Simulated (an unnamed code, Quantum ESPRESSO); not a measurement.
# Ba(110), 5 layers, one monolayer of Br on hollow sites: vacuum level and surface dipole, part 3 of 6

How much energy does it take to lift an electron out of Ba(110), 5 layers, one monolayer of Br on hollow sites, and how far do the settings matter?

Quantum ESPRESSO 7.5; plane-wave DFT, PBE, GBRV ultrasoft pseudopotentials; geometry and cross-check by the unnamed code with PAW datasets.

So far. Step 4 (Potential by pp.x): The vacuum is flat to 2.9 meV/Å, so its level is well defined. Inside the slab the curve depends on the local part of the pseudopotentials; only the vacuum level has a meaning of its own. Step 5 (Macroscopic average): Where the running mean is not flat inside, average.x's window, rounded to the grid, doesn't match the spacings there.

## Step 6: Density by pp.x

The density shows how far the electrons spill into the vacuum.

rho.in

```
&inputpp
  prefix = 'scf'
  outdir = './out'
  filplot = 'rho.dat'
  plot_num = 0
/
```

Started as:

```console
$ OMP_NUM_THREADS=1 mpirun -n 4 pp.x -in rho.in > rho.out
```

Output:

```text
[banner, memory and clock lines left out]
Program POST-PROC v.7.5 starts

          URL

     ./out/scf.save/

     IMPORTANT: XC functional enforced from input :
     Exchange-correlation= PBE
                           (   1   4   3   4   0   0   0)
     Any further DFT definition will be discarded
     Please, verify this is what you really want

     negative rho (up, down):  4.410E-01 0.000E+00

     Adding external electric field

     Computed dipole along edir(3) :
        Dipole               -0.2742 Ry au,         -0.6969 Debye
        Dipole field         -0.0009 Ry au,

        Potential amp.        0.1040 Ry
        Total length         60.2270 bohr

     Calling punch_plot, plot_num =   0
     Writing data to file  rho.dat
     Message from routine chdens:
     namelist plot not found or invalid, exiting
```

Read from the output:

- electrons by integration: 57.00 e

Mean over planes. Valence density, planar mean against z:

| z (Å) | valence density, planar mean (e/Å³) |
| --- | --- |
| 2 | 7.0e-6 |
| 3 | 4.5e-5 |
| 4 | 2.7e-4 |
| 5 | 0.00152 |
| 6 | 0.00705 |
| 7 | 0.0445 |
| 8 | 0.286 |
| 9 | 0.212 |
| 10 | 0.0416 |
| 11 | 0.157 |
| 12 | 0.276 |
| 13 | 0.0773 |
| 14 | 0.0505 |
| 15 | 0.282 |
| 16 | 0.244 |
| 17 | 0.0430 |
| 18 | 0.119 |
| 19 | 0.269 |
| 20 | 0.0993 |
| 21 | 0.0372 |
| 22 | 0.174 |
| 23 | 0.286 |
| 24 | 0.246 |
| 25 | 0.210 |
| 26 | 0.0198 |
| 27 | 8.8e-4 |
| 28 | 4.4e-5 |
| 29 | 2.7e-6 |

Valence density in the ca plane at fractional y = 0.000, with atoms of Ba within 0.2 Å of it. It is the smooth field of the valence electrons, not physical close to the nuclei.

Ten steps, logarithmic in the rise over the least value, from '0' (-0.7 e/Å³) to '9' (1.4 e/Å³), each cell a mean:
```
99987777777777778998899877777777777777777777
99877777777777777899998777777777777777777777
88877777777777777888888777777777777777777777
77777777777777777777777777777777777777777777
77777777777777777777777777777777777777777777
77777777777777777777777777777777777777777777
77777777777777777777777777777777777777777777
88777777777777777788887777777777777777777777
98877777777777777899998777777777777777777777
99877777777777778999999877777777777777777777
79987777777777778992099877777777777777777777
```
Columns run along c (16.0 Å, from fractional 0.47 to 0.95 of the cell), rows up along a (4.3 Å). Atoms in or near the plane, at fractional coordinates: Ba at (0.69, 0.00).

The density integrates to 57.000 electrons, as the 57 of the input ask.

## Step 7: Projections on atomic orbitals

Projections on atomic orbitals tell which layers and orbitals hold the states near the zero of energy.

pdos.in

```
&projwfc
  prefix = 'scf'
  outdir = './out'
  filpdos = 'pdos'
  Emin = -5.832
  Emax = 6.168
  DeltaE = 0.1
  ngauss = 0
  degauss = 0.01
/
```

Started as:

```console
$ OMP_NUM_THREADS=1 mpirun -n 4 projwfc.x -in pdos.in > pdos.out
```

Output:

```text
[banner, memory and clock lines left out]
Program PROJWFC v.7.5 starts

          URL

     ./out/scf.save/

     IMPORTANT: XC functional enforced from input :
     Exchange-correlation= PBE
                           (   1   4   3   4   0   0   0)
     Any further DFT definition will be discarded
     Please, verify this is what you really want

     negative rho (up, down):  4.410E-01 0.000E+00

     Adding external electric field

     Computed dipole along edir(3) :
        Dipole               -0.2742 Ry au,         -0.6969 Debye
        Dipole field         -0.0009 Ry au,

        Potential amp.        0.1040 Ry
        Total length         60.2270 bohr

     Gaussian broadening (read from input): ngauss,degauss=   0    0.010000

     Calling projwave ....
     one sub-group per band group will be used

     linear algebra parallelized on   4 procs

  Problem Sizes
  natomwfc =           69
  nx       =           35
  nbnd     =           35
  nkstot   =           34
  npwx     =         4322
  nkb      =          143

     Atomic states used for projection
     (read from pseudopotential files):

     state #   1: atom   1 (Ba ), wfc  1 (l=0 m= 1)
     state #   2: atom   1 (Ba ), wfc  2 (l=1 m= 1)
     state #   3: atom   1 (Ba ), wfc  2 (l=1 m= 2)
     state #   4: atom   1 (Ba ), wfc  2 (l=1 m= 3)
     state #   5: atom   1 (Ba ), wfc  3 (l=2 m= 1)
     state #   6: atom   1 (Ba ), wfc  3 (l=2 m= 2)
     state #   7: atom   1 (Ba ), wfc  3 (l=2 m= 3)
     state #   8: atom   1 (Ba ), wfc  3 (l=2 m= 4)
     state #   9: atom   1 (Ba ), wfc  3 (l=2 m= 5)
     state #  10: atom   1 (Ba ), wfc  4 (l=0 m= 1)
     state #  11: atom   1 (Ba ), wfc  5 (l=1 m= 1)
     state #  12: atom   1 (Ba ), wfc  5 (l=1 m= 2)
     state #  13: atom   1 (Ba ), wfc  5 (l=1 m= 3)
     state #  14: atom   2 (Ba ), wfc  1 (l=0 m= 1)
     state #  15: atom   2 (Ba ), wfc  2 (l=1 m= 1)
     state #  16: atom   2 (Ba ), wfc  2 (l=1 m= 2)
     state #  17: atom   2 (Ba ), wfc  2 (l=1 m= 3)
     state #  18: atom   2 (Ba ), wfc  3 (l=2 m= 1)
     state #  19: atom   2 (Ba ), wfc  3 (l=2 m= 2)
     state #  20: atom   2 (Ba ), wfc  3 (l=2 m= 3)
     state #  21: atom   2 (Ba ), wfc  3 (l=2 m= 4)
     state #  22: atom   2 (Ba ), wfc  3 (l=2 m= 5)
     state #  23: atom   2 (Ba ), wfc  4 (l=0 m= 1)
     state #  24: atom   2 (Ba ), wfc  5 (l=1 m= 1)
     state #  25: atom   2 (Ba ), wfc  5 (l=1 m= 2)
     state #  26: atom   2 (Ba ), wfc  5 (l=1 m= 3)
     state #  27: atom   3 (Ba ), wfc  1 (l=0 m= 1)
     state #  28: atom   3 (Ba ), wfc  2 (l=1 m= 1)
     state #  29: atom   3 (Ba ), wfc  2 (l=1 m= 2)
     state #  30: atom   3 (Ba ), wfc  2 (l=1 m= 3)
     state #  31: atom   3 (Ba ), wfc  3 (l=2 m= 1)
     state #  32: atom   3 (Ba ), wfc  3 (l=2 m= 2)
     state #  33: atom   3 (Ba ), wfc  3 (l=2 m= 3)
     state #  34: atom   3 (Ba ), wfc  3 (l=2 m= 4)
     state #  35: atom   3 (Ba ), wfc  3 (l=2 m= 5)
     state #  36: atom   3 (Ba ), wfc  4 (l=0 m= 1)
     state #  37: atom   3 (Ba ), wfc  5 (l=1 m= 1)
     state #  38: atom   3 (Ba ), wfc  5 (l=1 m= 2)
     state #  39: atom   3 (Ba ), wfc  5 (l=1 m= 3)
     state #  40: atom   4 (Ba ), wfc  1 (l=0 m= 1)
     state #  41: atom   4 (Ba ), wfc  2 (l=1 m= 1)
     state #  42: atom   4 (Ba ), wfc  2 (l=1 m= 2)
     state #  43: atom   4 (Ba ), wfc  2 (l=1 m= 3)
     state #  44: atom   4 (Ba ), wfc  3 (l=2 m= 1)
     state #  45: atom   4 (Ba ), wfc  3 (l=2 m= 2)
     state #  46: atom   4 (Ba ), wfc  3 (l=2 m= 3)
     state #  47: atom   4 (Ba ), wfc  3 (l=2 m= 4)
     state #  48: atom   4 (Ba ), wfc  3 (l=2 m= 5)
     state #  49: atom   4 (Ba ), wfc  4 (l=0 m= 1)
     state #  50: atom   4 (Ba ), wfc  5 (l=1 m= 1)
     state #  51: atom   4 (Ba ), wfc  5 (l=1 m= 2)
     state #  52: atom   4 (Ba ), wfc  5 (l=1 m= 3)
     state #  53: atom   5 (Ba ), wfc  1 (l=0 m= 1)
     state #  54: atom   5 (Ba ), wfc  2 (l=1 m= 1)
     state #  55: atom   5 (Ba ), wfc  2 (l=1 m= 2)
     state #  56: atom   5 (Ba ), wfc  2 (l=1 m= 3)
     state #  57: atom   5 (Ba ), wfc  3 (l=2 m= 1)
     state #  58: atom   5 (Ba ), wfc  3 (l=2 m= 2)
     state #  59: atom   5 (Ba ), wfc  3 (l=2 m= 3)
     state #  60: atom   5 (Ba ), wfc  3 (l=2 m= 4)
     state #  61: atom   5 (Ba ), wfc  3 (l=2 m= 5)
     state #  62: atom   5 (Ba ), wfc  4 (l=0 m= 1)
     state #  63: atom   5 (Ba ), wfc  5 (l=1 m= 1)
     state #  64: atom   5 (Ba ), wfc  5 (l=1 m= 2)
     state #  65: atom   5 (Ba ), wfc  5 (l=1 m= 3)
     state #  66: atom   6 (Br ), wfc  1 (l=0 m= 1)
     state #  67: atom   6 (Br ), wfc  2 (l=1 m= 1)
     state #  68: atom   6 (Br ), wfc  2 (l=1 m= 2)
     state #  69: atom   6 (Br ), wfc  2 (l=1 m= 3)

[... projections of each state ...]
Lowdin Charges:

     Atom #   1: total charge =   9.9728, s =  2.4975,
     Atom #   1: total charge =   9.9728, p =  6.5341, pz=  2.1261, px=  2.2078, py=  2.2003,
     Atom #   1: total charge =   9.9728, d =  0.9412, dz2=  0.1207, dxz=  0.1796, dyz=  0.1195, dx2-y2=  0.3009, dxy=  0.2205,
     Atom #   2: total charge =  10.0189, s =  2.3748,
     Atom #   2: total charge =  10.0189, p =  6.5535, pz=  2.1825, px=  2.1832, py=  2.1878,
     Atom #   2: total charge =  10.0189, d =  1.0906, dz2=  0.1924, dxz=  0.2937, dyz=  0.1732, dx2-y2=  0.2587, dxy=  0.1725,
     Atom #   3: total charge =   9.9985, s =  2.3757,
     Atom #   3: total charge =   9.9985, p =  6.5548, pz=  2.1878, px=  2.1844, py=  2.1826,
     Atom #   3: total charge =   9.9985, d =  1.0681, dz2=  0.1973, dxz=  0.2813, dyz=  0.1628, dx2-y2=  0.2589, dxy=  0.1677,
     Atom #   4: total charge =  10.0417, s =  2.3863,
     Atom #   4: total charge =  10.0417, p =  6.5997, pz=  2.2353, px=  2.1846, py=  2.1797,
     Atom #   4: total charge =  10.0417, d =  1.0558, dz2=  0.1788, dxz=  0.3048, dyz=  0.1861, dx2-y2=  0.2363, dxy=  0.1498,
     Atom #   5: total charge =   9.9291, s =  2.2906,
     Atom #   5: total charge =   9.9291, p =  6.6434, pz=  2.2193, px=  2.2116, py=  2.2126,
     Atom #   5: total charge =   9.9291, d =  0.9951, dz2=  0.1277, dxz=  0.2371, dyz=  0.2665, dx2-y2=  0.1945, dxy=  0.1694,
     Atom #   6: total charge =   6.9915, s =  1.7191,
     Atom #   6: total charge =   6.9915, p =  5.2724, pz=  1.7868, px=  1.7474, py=  1.7383,
     Atom #   6: total charge =   6.9915, d =  0.0000, dz2=  0.0000, dxz=  0.0000, dyz=  0.0000, dx2-y2=  0.0000, dxy=  0.0000,
     Spilling Parameter:   0.0008
```

This step gave:

```
spilling of the projection : 8.00e-4
```

Projected DOS an atom over height of the atomic layer and energy from the Fermi level. Columns are the atomic layers from the bottom up.

Values in states/eV, 22 rows by 6 columns, each cell a mean:
```
4.12 2.51 2.42 2.35 2.11 0.09
1.57 1.20 1.24 1.79 1.14 0.10
1.75 1.77 1.78 1.89 0.91 0.09
1.17 1.25 1.20 1.10 0.46 0.03
0.69 0.72 0.71 0.65 0.24 0.02
0.45 0.37 0.36 0.41 0.13 0.01
0.29 0.30 0.30 0.28 0.06 0.01
0.12 0.17 0.17 0.11 0.02 0.00
0.02 0.03 0.03 0.02 0.00 0.00
0.00 0.00 0.00 0.00 0.00 0.00
0.00 0.00 0.00 0.00 0.00 0.01
0.00 0.00 0.00 0.00 0.23 2.40
0.00 0.00 0.00 0.02 1.00 6.87
0.00 0.00 0.00 0.01 0.82 3.69
0.00 0.00 0.00 0.00 0.01 0.06
0.00 0.00 0.00 0.00 0.00 0.00
0.00 0.00 0.00 0.00 0.00 0.00
0.00 0.00 0.00 0.00 0.00 0.00
0.00 0.00 0.00 0.00 0.00 0.00
0.00 0.00 0.00 0.00 0.00 0.00
0.00 0.00 0.00 0.00 0.00 0.00
0.00 0.00 0.00 0.00 0.00 0.00
```
Columns: height of the atomic layer (Å) from 8.3 to 24.6 (not evenly spaced); rows upwards: energy from the Fermi level (eV) from -8.00 to 0.601.

The atomic orbitals miss 0.1 % of the occupied states; for empty states the projections can miss much more.

## Step 8: Self-consistent run: open boundaries by the effective screening medium

Open boundaries by another road: assume_isolated = 'esm' with bc1, the slab centred on z = 0.

esm.in

```
&control
  prefix = 'esm'
  outdir = './out'
  pseudo_dir = './pseudo'
  calculation = 'scf'
  tprnfor = .true.
/
&system
  ibrav = 0
  nat = 6
  ntyp = 2
  ecutwfc = 40
  ecutrho = 200
  occupations = 'smearing'
  smearing = 'mv'
  degauss = 0.02
  assume_isolated = 'esm'
  esm_bc = 'bc1'
/
&electrons
  conv_thr = 1e-07
  mixing_beta = 0.4
  electron_maxstep = 120
  mixing_mode = 'local-TF'
/
ATOMIC_SPECIES
  Ba  137.3270  ba_pbe_v1.uspp.F.UPF
  Br  79.9040  br_pbe_v1.4.uspp.F.UPF
CELL_PARAMETERS angstrom
  3.54967604160000 -2.51000000000000 0.00000000000000
  3.54967604160000 2.51000000000000 0.00000000000000
  0.00000000000000 0.00000000000000 33.19870416620000
ATOMIC_POSITIONS crystal
  Ba  0.000000000000 0.000000000000 -0.244885900851
  Ba  0.500000000000 0.500000000000 -0.137963774551
  Ba  0.000000000000 0.000000000000 -0.031041648151
  Ba  0.498790601591 0.498790601591 0.076448600954
  Ba  0.004422098967 0.004422098967 0.191612275123
  Br  0.391965907607 0.391965907607 0.244885900851
K_POINTS automatic
  8 8 1 0 0 0
```

Started as:

```console
$ OMP_NUM_THREADS=1 mpirun -n 4 pw.x -nk 4 -in esm.in > esm.out
```

Output:

```text
[banner, memory and clock lines left out]
Program PWSCF v.7.5 starts
[citation notice left out]

[...]
Message from routine setup:
[...]
bravais-lattice index     =            0
     lattice parameter (alat)  =       8.2155  a.u.
     unit-cell volume          =    3992.1805 (a.u.)^3
     number of atoms/cell      =            6
     number of atomic types    =            2
     number of electrons       =        57.00
     number of Kohn-Sham states=           35
     kinetic-energy cutoff     =      40.0000  Ry
     charge density cutoff     =     200.0000  Ry
     scf convergence threshold =      1.0E-07
     mixing beta               =       0.4000
     number of iterations used =            8  local-TF  mixing
     Exchange-correlation=  SLA  PW   PBX  PBC
                           (   1   4   3   4   0   0   0)

     Effective Screening Medium Method
     Boundary Conditions: Vacuum-Slab-Vacuum
     total charge in unit cell        =   0.0000
     grid points for fit at edges     =        4

[...]
PseudoPot. # 1 for Ba read from file:
     ./pseudo/ba_pbe_v1.uspp.F.UPF
     Pseudo is Ultrasoft + core correction, Zval = 10.0
     Generated by new atomic code, or converted to UPF format
     Using radial grid of  907 points,  7 beta functions with:
                l(1) =   0
                l(2) =   0
                l(3) =   1
                l(4) =   1
                l(5) =   2
                l(6) =   2
                l(7) =   3
     Q(r) pseudized with  6 coefficients,  rinner =    1.700   1.700   1.700
                                                       1.700   1.700   1.700
                                                       1.700

     PseudoPot. # 2 for Br read from file:
     ./pseudo/br_pbe_v1.4.uspp.F.UPF
     Pseudo is Ultrasoft + core correction, Zval =  7.0
     Generated by new atomic code, or converted to UPF format
     Using radial grid of  879 points,  6 beta functions with:
                l(1) =   0
                l(2) =   0
                l(3) =   1
                l(4) =   1
                l(5) =   2
                l(6) =   2
     Q(r) pseudized with  8 coefficients,  rinner =    1.100   1.100   1.100
                                                       1.100   1.100

     atomic species   valence    mass     pseudopotential
     Ba               10.00   137.32700     Ba( 1.00)
     Br                7.00    79.90400     Br( 1.00)

      2 Sym. Ops. (no inversion) found

[...]
number of k points=    21  Marzari-Vanderbilt smearing, width (Ry)=  0.0200
[...]
Dense  grid:   190873 G-vectors     FFT dimensions: (  40,  40, 288)

     Smooth grid:   136493 G-vectors     FFT dimensions: (  36,  36, 256)

     Initial potential from superposition of free atoms

     starting charge      56.9250, renormalised to      57.0000

     negative rho (up, down):  4.730E-01 0.000E+00
     Starting wfcs are   69 randomized atomic wfcs

     Self-consistent Calculation

     iteration #  1     ecut=    40.00 Ry     beta= 0.40
     Davidson diagonalization with overlap
     ethr =  1.00E-02,  avg # of iterations =  1.0

     negative rho (up, down):  4.614E-01 0.000E+00

     total energy              =    -398.37225545 Ry
     estimated scf accuracy    <       1.27247077 Ry

     iteration #  2     ecut=    40.00 Ry     beta= 0.40
[...]
negative rho (up, down):  4.387E-01 0.000E+00

[...]
total energy              =    -398.35253200 Ry
     estimated scf accuracy    <       0.63257490 Ry

     iteration #  3     ecut=    40.00 Ry     beta= 0.40
[...]
negative rho (up, down):  4.371E-01 0.000E+00

[...]
total energy              =    -398.36749953 Ry
     estimated scf accuracy    <       0.06143102 Ry

     iteration #  4     ecut=    40.00 Ry     beta= 0.40
[...]
c_bands:  1 eigenvalues not converged
[...]
negative rho (up, down):  4.369E-01 0.000E+00

[...]
total energy              =    -398.43352522 Ry
     estimated scf accuracy    <       0.10301968 Ry

     iteration #  5     ecut=    40.00 Ry     beta= 0.40
[...]
negative rho (up, down):  4.369E-01 0.000E+00

[...]
total energy              =    -398.43610940 Ry
     estimated scf accuracy    <       0.11617235 Ry

     iteration #  6     ecut=    40.00 Ry     beta= 0.40
[...]
negative rho (up, down):  4.368E-01 0.000E+00

[...]
total energy              =    -398.43588299 Ry
     estimated scf accuracy    <       0.10811973 Ry

[...]
iteration # 56     ecut=    40.00 Ry     beta= 0.40
[...]
c_bands:  3 eigenvalues not converged
     c_bands:  1 eigenvalues not converged
[...]
negative rho (up, down):  4.415E-01 0.000E+00

[...]
total energy              =    -398.42263657 Ry
     estimated scf accuracy    <       0.00000781 Ry

     iteration # 57     ecut=    40.00 Ry     beta= 0.40
[...]
c_bands:  2 eigenvalues not converged
[...]
negative rho (up, down):  4.415E-01 0.000E+00

[...]
total energy              =    -398.42263515 Ry
     estimated scf accuracy    <       0.00000182 Ry

     iteration # 58     ecut=    40.00 Ry     beta= 0.40
[...]
c_bands:  1 eigenvalues not converged
[...]
negative rho (up, down):  4.415E-01 0.000E+00

[...]
total energy              =    -398.42264060 Ry
     estimated scf accuracy    <       0.00000036 Ry

     iteration # 59     ecut=    40.00 Ry     beta= 0.40
[...]
negative rho (up, down):  4.415E-01 0.000E+00

[...]
End of self-consistent calculation

          k = 0.0000 0.0000 0.0000 ( 17127 PWs)   bands (ev):

   -32.4230 -32.3868 -32.0660 -32.0299 -31.9914 -19.4704 -17.6944 -17.4896
   -17.4273 -17.4122 -17.3863 -17.3593 -17.3000 -17.1784 -17.1380 -17.0762
   -17.0477 -17.0459 -17.0104 -17.0033 -16.9658  -7.7537  -7.3892  -7.0427
    -5.7545  -5.3481  -4.7762  -4.2356  -3.5755  -2.7351  -2.4328  -2.3317
    -2.1518  -2.1024  -2.0337

          k = 0.0765 0.1083 0.0000 ( 17092 PWs)   bands (ev):

   -32.4199 -32.3831 -32.0625 -32.0267 -31.9888 -19.4748 -17.6865 -17.5400
   -17.4494 -17.4423 -17.3776 -17.3597 -17.2857 -17.1971 -17.1535 -17.1057
   -17.0680 -17.0513 -17.0360 -17.0191 -16.9844  -7.6810  -7.4546  -7.0972
    -5.5444  -5.1508  -4.5887  -4.0360  -3.4265  -2.7001  -2.4466  -2.3782
    -2.2522  -2.1885  -2.1086

[...]
the Fermi energy is    -3.1546 ev

!    total energy              =    -398.42264549 Ry
     estimated scf accuracy    <       0.00000008 Ry
     smearing contrib. (-TS)   =       0.00093975 Ry
     internal energy E=F+TS    =    -398.42358524 Ry

     The total energy is F=E-TS. E is the sum of the following terms:
     one-electron contribution =    7854.30085259 Ry
     hartree contribution      =   -3932.26916460 Ry
     xc contribution           =    -164.21565777 Ry
     ewald contribution        =   -4156.23961546 Ry

     convergence has been achieved in  59 iterations

     negative rho (up, down):  4.415E-01 0.000E+00

     Forces acting on atoms (cartesian axes, Ry/au):

     atom    1 type  1   force =     0.00000127    0.00000000    0.00196311
     atom    2 type  1   force =     0.00000996    0.00000000   -0.00227111
     atom    3 type  1   force =    -0.00005027   -0.00000000    0.00024162
     atom    4 type  1   force =     0.00003708   -0.00000000   -0.00011489
     atom    5 type  1   force =     0.00003492   -0.00000000   -0.00118329
     atom    6 type  2   force =    -0.00003295    0.00000000    0.00119836

     Total force =     0.003453     Total SCF correction =     0.000486
     SCF correction compared to forces is large: reduce conv_thr to get better values

[...]
```

This step gave:

| Property | Result |
| --- | --- |
| Fermi energy | -3.155 eV |
| vacuum line at the lower end of the cell, over the Fermi level | 2.413 eV |
| vacuum line at the upper end of the cell, over the Fermi level | 3.896 eV |

The potential energy, planar mean oscillates, so the rows of the table below give means over windows of 3.58 Å about each position, cut where the curve ends. Its maxima inside the range that stand out by 2 % of the span (Å: eV): -6.3: 1.48, -2.8: 1.42, 0.8: 1.53, 4.4: 1.98, 8.2: 4.69. Its minima: -8.2: -6.18, -4.6: -6.00, -1.0: -6.05, 2.5: -6.18, 6.3: -6.63, 8.7: -0.476.

Electrostatic potential energy of an electron; zero at the Fermi level. Table of potential energy, planar mean by z; means over each step:

| z (Å) | potential energy, planar mean (eV) |
| --- | --- |
| -14.81 | 2.41 |
| -11.23 | 1.99 |
| -7.65 | -2.29 |
| -4.07 | -2.11 |
| -0.49 | -2.10 |
| 3.09 | -1.99 |
| 6.67 | -2.54 |
| 10.25 | 3.18 |
| 13.83 | 3.90 |

The vacuum levels are read from the outermost 0.7 Å of the cell on either side.

The run needed 59 iterations to bring the estimated error under 1e-07 Ry; the largest force on any atom, held or free, is 0.06 eV/Å.

The upper level is 3.896 eV against 3.895 eV from the periodic run.

(Part 3 of 6 ends here.)

[Logs are printed without paths, hosts, clocks, repeated set-up lines and the standing remarks that a program may print on its own settings, such as how far it seeks lower states.]

[Hosts, paths, dates, database ids (printed as entryN), source tags and the programs' standing remarks are cut or masked in the printed files.]

[Maps of the electrostatic potential energy from the unnamed code leave out the sawtooth potential of an applied field or a dipole correction, so their vacuum need not be flat; planar profiles and work functions include it.]
